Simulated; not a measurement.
# Barriers and T(E) in SiC/MoS2/TaN, part 4 of 5

Wanted: barrier heights, local density of states and T(E) for SiC/MoS2/TaN. The semiconductor is SiC zinc blende(111), undoped, with its far face capped by hydrogen, and the metal is TaN rock salt(111), with MoS2 3R layers between them (two layers in the relaxed core). After relaxation the nearest pair at the metal is N–S at 3.30 Å, at a slant, too long for a bond. The common net has a side of 3.097 Å, which strains the semiconductor by +0.0 %, the layer between by -2.3 % and the metal by -0.9 %, against typed lattice constants near PBE's. The first steps treat the bulk crystals alone.

PBE+D3(BJ) DFT, plane waves, PAW files (the session's first sound run).

So far. Step 4 (Relaxing the interfaces): The largest force component on a free atom ends at 0.036 eV/Å. The work functions of the outer faces are 2.73 and 5.30 eV. Step 5 (The contact's transmission, atomic planes in the …): The semiconductor's channels close between -1.20 and +0.15 eV. In the worse lead the potential repeats within 68 meV, which the program flags as too much for a lead, so the metal lead, which has this step, is on the short side.

### 6. The contact's transmission, atomic planes in the barrier 6, gap between the electrodes 14.36 Å

Level of this step: PBE DFT, plane waves, PAW files; ballistic transmission by layer matching between semi-infinite leads.

System of this step: SiC/MoS2/TaN. The cell holds 35 atoms: 7 C, 7 Si, 4 S, 2 Mo, 7 N, 7 Ta and 1 H. Cell: a = 3.097 Å, b = 3.097 Å, c = 61.324 Å, α = 90.0°, β = 90.0°, γ = 120.0°. Regions: left electrode, 14 atoms (7 C and 7 Si); barrier, 6 atoms (4 S and 2 Mo); right electrode, 14 atoms (7 N and 7 Ta). Vacuum lies along c.

A thicker layer between them.

input.yaml reads:

```yaml
crystal:
  lattice:
    - [3.097, 0.0, 0.0]
    - [-1.5485, 2.6820806755, 0.0]
    - [0.0, 0.0, 61.3240031274]
  atoms:
    - { symbol: C, position: [0.66666667, 0.33333333, 0.1320853106] }
    - { symbol: Si, position: [0.0, 0.0, 0.1422384057] }
    - { symbol: C, position: [0.0, 0.0, 0.1729723393] }
    - { symbol: Si, position: [0.33333333, 0.66666667, 0.1831254344] }
    - { symbol: C, position: [0.33333333, 0.66666667, 0.213859368] }
    - { symbol: Si, position: [0.66666667, 0.33333333, 0.224012463] }
    - { symbol: C, position: [0.66666667, 0.33333333, 0.2547463967] }
    - { symbol: Si, position: [0.0, 0.0, 0.2648994917] }
    - { symbol: C, position: [0.0, 0.0, 0.2956334253] }
    - { symbol: Si, position: [0.33333333, 0.66666667, 0.3057865204] }
    - { symbol: C, position: [0.33333333, 0.66666667, 0.336520454] }
    - { symbol: Si, position: [0.66666667, 0.33333333, 0.3466735491] }
    - { symbol: C, position: [0.66666667, 0.33333333, 0.3775743682] }
    - { symbol: Si, position: [0.0, 0.0, 0.3872230733] }
    - { symbol: S, position: [0.33333333, 0.66666667, 0.4251161641] }
    - { symbol: Mo, position: [0.0, 0.0, 0.4517904313] }
    - { symbol: S, position: [0.33333333, 0.66666667, 0.4774947955] }
    - { symbol: S, position: [0.0, 0.0, 0.5246221038] }
    - { symbol: Mo, position: [0.66666667, 0.33333333, 0.5504291516] }
    - { symbol: S, position: [0.0, 0.0, 0.5762405145] }
    - { symbol: "N", position: [0.33333333, 0.66666667, 0.6214605785] }
    - { symbol: Ta, position: [0.66666667, 0.33333333, 0.6363155728] }
    - { symbol: "N", position: [0.0, 0.0, 0.6586664436] }
    - { symbol: Ta, position: [0.33333333, 0.66666667, 0.6793196943] }
    - { symbol: "N", position: [0.66666667, 0.33333333, 0.6999729449] }
    - { symbol: Ta, position: [0.0, 0.0, 0.7206261956] }
    - { symbol: "N", position: [0.33333333, 0.66666667, 0.7412794462] }
    - { symbol: Ta, position: [0.66666667, 0.33333333, 0.7619326969] }
    - { symbol: "N", position: [0.0, 0.0, 0.7825859475] }
    - { symbol: Ta, position: [0.33333333, 0.66666667, 0.8032391981] }
    - { symbol: "N", position: [0.66666667, 0.33333333, 0.8238924488] }
    - { symbol: Ta, position: [0.0, 0.0, 0.8445456994] }
    - { symbol: "N", position: [0.33333333, 0.66666667, 0.8651989501] }
    - { symbol: Ta, position: [0.66666667, 0.33333333, 0.8858522007] }
    - { symbol: H, position: [0.66666667, 0.33333333, 0.1141477993] }
kpoints:
  mp_grid: { grid: [12, 12, 1] }
scf:
  occupations: { method: fermi_dirac, width: 0.1 }
  max_iter: 150
hamiltonian:
  xc: pbe
efield:
  axis: 3
  dipole_correction: true
output:
  transmission:
    kmesh: [18, 18]
    e_range: [-2.5, 2.5]
    de: 0.05
    leads: [[5, 7], [27, 29]]
  dos: { projected: true, e_range: [-6, 5], de: 0.05 }
  write_potential: true
  write_density: true
  volumetric_format: npy
```

Started as:

```sh
$ dft run input.yaml --threads 4 --pin off --max-ram 10240MiB --backend cpu --events-out ev --progress --plain --runs-dir out
```

Numbers of over 12 decimals in the logs are rounded to 6 here.

Log:

```text
[...]
Crystal: 35 atoms, lattice volume = 509.382 Å³
Basis set: ecut = 420 eV, 9889 PW (Γ)
Bands: 153, of which v1, the nominal top of the filled ones, is band 118 counted from 1 (117 counted from 0)
Symmetry: 6 space group operations
[...]
k-points: 19 of 144 (time reversal used)
[...]
SCF iter   1: F=—  HF=-91974.230706 eV  |F-HF|=—  |Δ(HF+E_count)|=         —  Δρ=1.12e-2  dr2=7.10e1  ethr=1.77e-3  p=-0.161 e·Å  D=-5.73e-2 V/Å  ΔV_dip=3.52 eV  dr2_dipole=8.00e1  V_vac-E_F(+/−)=5.59/2.11 eV  ⟨swp⟩=8.6  Hψ=15342  notcnv=0  defer=10
[...]
SCF iter  17: F=-91973.754298 eV  HF=-91973.754298 eV  |F-HF|=4.30e-8  |Δ(HF+E_count)|=   2.05e-8  Δρ=1.80e-6  dr2=4.93e-8  ethr=4.26e-11  p=-0.089 e·Å  D=-3.17e-2 V/Å  ΔV_dip=1.94 eV  dr2_dipole=3.92e-9  V_vac-E_F(+/−)=4.93/3.02 eV  ⟨swp⟩=14.6  Hψ=10033  notcnv=0
[...]
SCF 1 converged in 17 iterations: F = -91973.754298 eV  dr2 = 4.93e-8
[...]
transmission: 230 of 2294 steps passed
transmission: 462 of 2294 steps passed
[...]
transmission: 2294 of 2294 steps passed
[...]
SCF converged after 17 iterations
Free energy (F): -91973.754298 eV
[...]
Internal energy: -91973.449487 eV  (E = F + TS)
E sigma→0 (E₀):  -91973.601892 eV
Entropy (-TS):   -0.304811 eV (-8.709 meV/atom)
Fermi energy:    10.888826 eV
Dipole field:    D = -0.031753 V/Å  (p = -0.089386 e·Å, saw-weighted, corrected)
Work function:   Φ+ = 4.9302 eV (in doubt: plateau slope 2.5e-1 eV/Å)   Φ− = 3.0156 eV
[...]
--- Band table (eV; the first three rows and the last of 19) ---
  k-point 0: bands = [... 114 lower, 9.7164, 9.7164, 9.9775, 10.2037, 10.2037, 10.4609, 10.5910, 10.9380, ... 31 higher]
  k-point 1: bands = [... 114 lower, 9.7543, 9.8555, 10.0207, 10.2898, 10.3665, 10.4158, 10.7203, 10.9236, ... 31 higher]
  k-point 2: bands = [... 114 lower, 9.9191, 9.9480, 10.2544, 10.3486, 10.5916, 10.9400, 10.9407, 11.2061, ... 31 higher]
  k-point 18: bands = [... 114 lower, 10.3572, 10.7141, 10.8000, 10.8286, 11.1092, 11.5161, 11.5589, 11.8518, ... 31 higher]
--- Transmission ---
  basis      : 73 plane waves across, 62 finite elements along
  points     : 37, standing for a mesh of 18 x 18
[...]
channels       : 0.000000e0 a spin
[...]
slowest decay  : 0.1056 /Å at (0.5000, 0.0000)
[...]
channels       : 1.870370e0 a spin
[...]
slowest decay  : 0.0272 /Å at (0.3333, 0.3333)
  junction   : crystal 0 to crystal 1, 16.88 to 46.60 Å
    transmission   : 0.000000e0 a spin
[...]
```

Run time: 2.7 min. Hardware: 4 threads of Arm Neoverse V2, shared host; peak memory 2.9 GiB; 10 min of CPU time.

Numbers from this step:

| Property | Result |
| --- | --- |
| free energy | -91973.7543 eV |
| Fermi energy | 10.89 eV |
| potential step in the lower lead | 32.3 meV |
| potential step in the upper lead | 67.9 meV |

One spin. The transmission, zone mean by energy, zero at the Fermi level:

energy (eV), transmission, zone mean and a bar:
```
   -2.400     0.0268 ########
   -2.250     0.0335 ##########
   -2.200     0.0159 #####
   -2.050     0.0487 ###############
   -2.000     0.0135 ####
   -1.800     0.0361 ###########
   -1.600     0.0049 #
   -1.400     0.0061 ##
   -1.200     0.0015 
   -1.000     0.0000 
   -0.800     0.0000 
   -0.600     0.0000 
   -0.400     0.0000 
   -0.200     0.0000 
    0.000     0.0000 
    0.200     0.0000 
    0.400     0.0000 
    0.600     0.0000 
    0.800     0.0000 
    1.000     0.0000 
    1.200     0.0026 #
    1.400     0.0032 #
    1.600     0.0199 ######
    1.800     0.0404 ############
    2.000     0.0721 ######################
    2.100     0.0982 ##############################
    2.200     0.0521 ################
    2.400     0.0607 ###################
    2.450     0.0648 ####################
```

One spin. Table of open channels, zone mean by energy, zero at the Fermi level:

| energy (eV) | lower lead | upper lead |
| --- | --- | --- |
| -2.50 | 1.37 | 0.917 |
| -2.35 | 1.24 | 0.917 |
| -2.25 | 1.09 | 1.01 |
| -2.10 | 0.861 | 1.06 |
| -1.95 | 0.657 | 1.13 |
| -1.80 | 0.565 | 1.15 |
| -1.70 | 0.435 | 1.30 |
| -1.55 | 0.306 | 1.33 |
| -1.40 | 0.194 | 1.39 |
| -1.30 | 0.120 | 1.41 |
| -1.15 | 0 | 1.48 |
| -1.00 | 0 | 1.56 |
| -0.90 | 0 | 1.54 |
| -0.75 | 0 | 1.67 |
| -0.60 | 0 | 1.74 |
| -0.45 | 0 | 1.76 |
| -0.35 | 0 | 1.81 |
| -0.20 | 0 | 1.81 |
| -0.05 | 0 | 1.72 |
| 0.00 | 0 | 1.87 |
| 0.05 | 0 | 1.87 |
| 0.20 | 0.00926 | 1.90 |
| 0.35 | 0.0278 | 1.90 |
| 0.45 | 0.0648 | 1.99 |
| 0.60 | 0.0648 | 2.06 |
| 0.75 | 0.120 | 2.17 |
| 0.90 | 0.139 | 2.08 |
| 1.00 | 0.176 | 2.17 |
| 1.15 | 0.213 | 2.38 |
| 1.30 | 0.306 | 2.60 |
| 1.40 | 0.306 | 2.69 |
| 1.55 | 0.343 | 2.75 |
| 1.70 | 0.343 | 2.92 |
| 1.80 | 0.398 | 3.12 |
| 1.95 | 0.491 | 3.09 |
| 2.10 | 0.528 | 2.90 |
| 2.25 | 0.602 | 2.83 |
| 2.35 | 0.602 | 2.52 |
| 2.50 | 0.639 | 2.57 |

Projected DOS an atom over height of the atomic layer and energy from the Fermi level. Layers: H C Si C Si C Si C Si C Si C Si C Si S Mo S S Mo S N Ta N Ta N Ta N Ta N Ta N Ta N Ta; projections on atoms miss part of the total, and the computed bands can run out at the top of the range; a column is the mean of 3 neighbouring layers, the last of those left over.

Values in states/eV, 22 rows by 12 columns, each cell a mean:
```
0.02 0.02 0.02 0.02 0.01 0.00 0.00 0.13 0.25 0.12 0.17 0.17
0.20 0.19 0.21 0.21 0.28 0.05 0.21 0.15 0.46 0.33 0.44 0.52
0.26 0.32 0.39 0.26 0.28 0.34 0.69 0.15 0.53 0.40 0.53 0.48
0.19 0.18 0.24 0.22 0.40 0.62 0.48 0.36 1.04 0.60 0.88 0.58
0.14 0.13 0.13 0.13 0.19 0.50 0.74 0.77 0.96 0.63 0.95 0.86
0.06 0.10 0.14 0.10 0.15 0.81 1.39 0.75 1.13 0.69 1.21 0.88
0.04 0.09 0.08 0.08 0.12 1.14 1.12 0.55 1.04 0.74 1.14 0.96
0.01 0.05 0.06 0.07 0.13 1.07 0.39 0.47 0.76 0.42 0.78 0.81
0.01 0.03 0.06 0.04 0.05 0.15 0.02 0.49 0.55 0.41 0.64 0.67
0.00 0.00 0.01 0.02 0.16 0.21 0.01 0.35 0.51 0.31 0.48 0.55
0.00 0.00 0.00 0.05 0.45 0.22 0.03 0.21 0.45 0.28 0.41 0.75
0.00 0.00 0.00 0.00 0.00 0.04 0.28 0.15 0.44 0.28 0.39 0.85
0.07 0.06 0.03 0.04 0.01 0.33 0.88 0.10 0.35 0.22 0.30 0.65
0.19 0.30 0.21 0.27 0.07 0.81 0.65 0.07 0.30 0.22 0.32 0.48
0.24 0.47 0.33 0.42 0.17 0.59 0.96 0.08 0.27 0.22 0.30 0.38
0.36 0.67 0.45 0.66 0.33 0.94 0.93 0.06 0.10 0.10 0.18 0.16
0.31 0.60 0.41 0.64 0.41 0.93 0.54 0.55 0.16 0.14 0.21 0.15
0.37 0.66 0.51 0.62 0.44 0.68 1.03 1.50 0.20 0.10 0.12 0.06
0.30 0.62 0.49 0.58 0.54 0.87 0.84 0.37 0.09 0.06 0.06 0.03
0.34 0.50 0.39 0.49 0.43 0.80 0.79 0.16 0.09 0.16 0.09 0.07
0.30 0.36 0.31 0.40 0.35 0.70 0.39 0.43 0.23 0.34 0.24 0.23
0.43 0.33 0.33 0.39 0.36 0.56 0.80 0.73 0.43 0.51 0.46 0.58
```
Columns: height of the atomic layer (Å) from 7.94 to 53.7 (not evenly spaced); rows upwards: energy from the Fermi level (eV) from -6 to 5.

The semiconductor's channels close between -1.20 and +0.20 eV. In the worse lead the potential repeats within 68 meV, which the program flags as too much for a lead, so the metal lead, which has this step, is on the short side. At one or more of this run's solves the program warned of density in the dipole ramp over its bound, where dipole, forces and levels can be off.

### 7. The contact's transmission, atomic planes in the barrier 9, gap between the electrodes 20.41 Å

System of this step: SiC/MoS2/TaN. The cell holds 38 atoms: 7 C, 7 Si, 6 S, 3 Mo, 7 N, 7 Ta and 1 H. Its edges and angles: a = 3.097 Å, b = 3.097 Å, c = 67.373 Å, α = 90.0°, β = 90.0°, γ = 120.0°. Regions: left electrode, 14 atoms (7 C and 7 Si); barrier, 9 atoms (6 S and 3 Mo); right electrode, 14 atoms (7 N and 7 Ta). Vacuum lies along c.

A thicker layer between them.

input.yaml reads:

```yaml
crystal:
  lattice:
    - [3.097, 0.0, 0.0]
    - [-1.5485, 2.6820806755, 0.0]
    - [0.0, 0.0, 67.3729243178]
  atoms:
    - { symbol: C, position: [0.66666667, 0.33333333, 0.1202263384] }
    - { symbol: Si, position: [0.0, 0.0, 0.1294678615] }
    - { symbol: C, position: [0.0, 0.0, 0.1574424204] }
    - { symbol: Si, position: [0.33333333, 0.66666667, 0.1666839435] }
    - { symbol: C, position: [0.33333333, 0.66666667, 0.1946585024] }
    - { symbol: Si, position: [0.66666667, 0.33333333, 0.2039000255] }
    - { symbol: C, position: [0.66666667, 0.33333333, 0.2318745844] }
    - { symbol: Si, position: [0.0, 0.0, 0.2411161075] }
    - { symbol: C, position: [0.0, 0.0, 0.2690906664] }
    - { symbol: Si, position: [0.33333333, 0.66666667, 0.2783321894] }
    - { symbol: C, position: [0.33333333, 0.66666667, 0.3063067484] }
    - { symbol: Si, position: [0.66666667, 0.33333333, 0.3155482714] }
    - { symbol: C, position: [0.66666667, 0.33333333, 0.3436747324] }
    - { symbol: Si, position: [0.0, 0.0, 0.3524571509] }
    - { symbol: S, position: [0.33333333, 0.66666667, 0.3869480988] }
    - { symbol: Mo, position: [0.0, 0.0, 0.411227479] }
    - { symbol: S, position: [0.33333333, 0.66666667, 0.4346240367] }
    - { symbol: S, position: [0.0, 0.0, 0.4775201293] }
    - { symbol: Mo, position: [0.66666667, 0.33333333, 0.5010101514] }
    - { symbol: S, position: [0.0, 0.0, 0.5244067091] }
    - { symbol: S, position: [0.66666667, 0.33333333, 0.5673028017] }
    - { symbol: Mo, position: [0.33333333, 0.66666667, 0.5907928238] }
    - { symbol: S, position: [0.66666667, 0.33333333, 0.6142867735] }
    - { symbol: "N", position: [0.0, 0.0, 0.6554468594] }
    - { symbol: Ta, position: [0.33333333, 0.66666667, 0.6689681326] }
    - { symbol: "N", position: [0.66666667, 0.33333333, 0.6893122825] }
    - { symbol: Ta, position: [0.0, 0.0, 0.7081112291] }
    - { symbol: "N", position: [0.33333333, 0.66666667, 0.7269101757] }
    - { symbol: Ta, position: [0.66666667, 0.33333333, 0.7457091223] }
    - { symbol: "N", position: [0.0, 0.0, 0.7645080689] }
    - { symbol: Ta, position: [0.33333333, 0.66666667, 0.7833070155] }
    - { symbol: "N", position: [0.66666667, 0.33333333, 0.8021059621] }
    - { symbol: Ta, position: [0.0, 0.0, 0.8209049088] }
    - { symbol: "N", position: [0.33333333, 0.66666667, 0.8397038554] }
    - { symbol: Ta, position: [0.66666667, 0.33333333, 0.858502802] }
    - { symbol: "N", position: [0.0, 0.0, 0.8773017486] }
    - { symbol: Ta, position: [0.33333333, 0.66666667, 0.8961006952] }
    - { symbol: H, position: [0.66666667, 0.33333333, 0.1038993048] }
kpoints:
  mp_grid: { grid: [12, 12, 1] }
scf:
  occupations: { method: fermi_dirac, width: 0.1 }
  max_iter: 150
hamiltonian:
  xc: pbe
efield:
  axis: 3
  dipole_correction: true
output:
  transmission:
    kmesh: [18, 18]
    e_range: [-2.5, 2.5]
    de: 0.05
    leads: [[5, 7], [30, 32]]
  dos: { projected: true, e_range: [-6, 5], de: 0.05 }
  write_potential: true
  write_density: true
  volumetric_format: npy
```

Log:

```text
[...]
Crystal: 38 atoms, lattice volume = 559.627 Å³
Basis set: ecut = 420 eV, 10857 PW (Γ)
Bands: 169, of which v1, the nominal top of the filled ones, is band 131 counted from 1 (130 counted from 0)
Symmetry: 6 space group operations
[...]
k-points: 19 of 144 (time reversal used)
[...]
points     : 37, standing for a mesh of 18 x 18
[...]
channels       : 0.000000e0 a spin
[...]
slowest decay  : 0.1065 /Å at (0.5000, 0.0000)
[...]
channels       : 1.870370e0 a spin
[...]
slowest decay  : 0.0272 /Å at (0.3333, 0.3333)
  junction   : crystal 0 to crystal 1, 16.88 to 52.65 Å
    transmission   : 0.000000e0 a spin
[...]
[key lines of the parts left out:]
SCF converged after 19 iterations
Free energy (F): -98736.414668 eV
Fermi energy:    10.986626 eV
Dipole field:    D = -0.028651 V/Å  (p = -0.088608 e·Å, saw-weighted, corrected)
Work function:   Φ+ = 4.8960 eV (in doubt: plateau slope 4.4e-1 eV/Å)   Φ− = 3.0228 eV
```

Wall time 3.6 min (4 threads); peak memory 3.4 GiB; 14 min of CPU time.

One spin. The transmission, zone mean by energy, zero at the Fermi level:

| energy (eV) | transmission, zone mean |
| --- | --- |
| -2.400 | 0.00812 |
| -2.200 | 0.0176 |
| -2.000 | 0.00945 |
| -1.950 | 0.0316 |
| -1.800 | 0.0108 |
| -1.600 | 0.00612 |
| -1.400 | 0.00319 |
| -1.200 | 0.00101 |
| -1.000 | 0 |
| -0.800 | 0 |
| -0.600 | 0 |
| -0.400 | 0 |
| -0.200 | 0 |
| 0.000 | 0 |
| 0.200 | 6.7e-10 |
| 0.400 | 4.8e-9 |
| 0.600 | 1.3e-8 |
| 0.800 | 1.0e-7 |
| 1.000 | 1.9e-7 |
| 1.200 | 4.8e-4 |
| 1.400 | 0.00297 |
| 1.600 | 0.00705 |
| 1.800 | 0.0337 |
| 1.900 | 0.0512 |
| 2.000 | 0.0422 |
| 2.050 | 0.0785 |
| 2.200 | 0.0470 |
| 2.300 | 0.0556 |
| 2.400 | 0.0820 |

The semiconductor's channels close between -1.20 and +0.20 eV. In the worse lead the potential repeats within 68 meV, which the program flags as too much for a lead, so the metal lead, which has this step, is on the short side. At one or more of this run's solves the program warned of density in the dipole ramp over its bound, where dipole, forces and levels can be off.

### 8. Side by side

Times are for 4 threads of Arm Neoverse V2, shared host. Results by setting:

| no. | gap between the electrodes (Å) | potential step in the lower lead (meV) | time | memory (GiB) |
| --- | --- | --- | --- | --- |
| 1 | 8.32 | 33 | 2.3 min | 2.4 |
| 2 | 14.36 | 32.3 | 2.7 min | 2.9 |
| 3 | 20.41 | 32.3 | 3.6 min | 3.4 |

The runs together. Table of transmission, zone mean by energy, zero at the Fermi level:

| energy (eV) | 8.32 | 14.36 | 20.41 |
| --- | --- | --- | --- |
| -2.450 | 0.0652 | 0.0333 | 0.0224 |
| -2.400 | 0.0448 | 0.0268 | 0.00812 |
| -2.200 | 0.0188 | 0.0159 | 0.0176 |
| -2.000 | 0.0203 | 0.0135 | 0.00945 |
| -1.800 | 0.00964 | 0.0361 | 0.0108 |
| -1.600 | 0.0202 | 0.00488 | 0.00612 |
| -1.400 | 0.0333 | 0.00610 | 0.00319 |
| -1.300 | 0.0356 | 0.0246 | 0.0110 |
| -1.200 | 0.00307 | 0.00147 | 0.00101 |
| -1.000 | 0 | 0 | 0 |
| -0.800 | 0 | 0 | 0 |
| -0.600 | 0 | 0 | 0 |
| -0.400 | 0 | 0 | 0 |
| -0.200 | 0 | 0 | 0 |
| 0.000 | 0 | 0 | 0 |
| 0.200 | 5.0e-5 | 2.1e-7 | 6.7e-10 |
| 0.400 | 3.6e-4 | 1.3e-6 | 4.8e-9 |
| 0.600 | 7.6e-4 | 2.9e-6 | 1.3e-8 |
| 0.800 | 0.00246 | 1.5e-5 | 1.0e-7 |
| 1.000 | 0.00195 | 1.6e-5 | 1.9e-7 |
| 1.200 | 0.00748 | 0.00256 | 4.8e-4 |
| 1.400 | 0.0287 | 0.00324 | 0.00297 |
| 1.550 | 0.0505 | 0.0243 | 0.0125 |
| 1.600 | 0.0399 | 0.0199 | 0.00705 |
| 1.800 | 0.0721 | 0.0404 | 0.0337 |
| 1.900 | 0.118 | 0.0410 | 0.0512 |
| 2.000 | 0.113 | 0.0721 | 0.0422 |
| 2.050 | 0.103 | 0.0932 | 0.0785 |
| 2.100 | 0.123 | 0.0982 | 0.0536 |
| 2.150 | 0.138 | 0.0557 | 0.0577 |
| 2.200 | 0.0972 | 0.0521 | 0.0470 |
| 2.400 | 0.0652 | 0.0607 | 0.0820 |
| 2.450 | 0.0646 | 0.0648 | 0.0210 |

(Part 4 of 5 ends here.)

[Logs are printed without paths, hosts, clocks, repeated set-up lines and the standing remarks that a program may print on its own settings, such as how far it seeks lower states.]

[Hosts, paths, dates, database ids (printed as entryN), source tags and the programs' standing remarks are cut or masked in the printed files.]
